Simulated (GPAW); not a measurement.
Entries from a set of simulations; values are calculated unless marked as measured.

```
! title: 1T-CrSeTe monolayer in an electric field
! method: GPAW, PAW setups; slab in vacuum (and 2 further levels or steps)
! program: GPAW 26.7.0
! settings of one run: mode pw, cutoff 400 eV, PBE, k mesh (9, 9), fermi-dirac smearing, smearing width 0.05 eV, nbands 160, dipole on, probe 4.8 Å, vac 7 Å, collinear spin, starting moments 0 3 0 μB
! cost: 10 runs, 18 min in all on 1 thread of AMD EPYC 7B13 (Zen 3), shared host (the runs of this entry)
! notes: The relaxation of atoms and cell ran in a fully periodic cell without the dipole layer, so the atoms of this polar layer felt a small spurious field. One magnetic start was tried; another order may lie lower. The layer’s cell and atoms come from the relaxation; spin-orbit coupling and temperature are left out.
! work function, upper and lower face: 5.420 and 5.004 eV
! dipole along the normal: -0.0252 e Å
! induced dipole per field: 0.343 e Å per V/Å
! out-of-plane polarisability per area, α/(ε0 A): 5.68 Å
CELL_PARAMETERS angstrom
3.55226 0.00000 0.00000
-1.77613 3.07635 0.00000
0.00000 0.00000 17.19540
ATOMIC_POSITIONS crystal
Te 0.66667 0.33333 0.40709
Cr 0.00000 0.00000 0.51446
Se 0.33333 0.66667 0.59291
```

[Logs are printed without paths, hosts, clocks, repeated set-up lines and the standing remarks that a program may print on its own settings, such as how far it seeks lower states.]

[Hosts, paths, dates, database ids (printed as entryN), source tags and the programs' standing remarks are cut or masked in the printed files.]
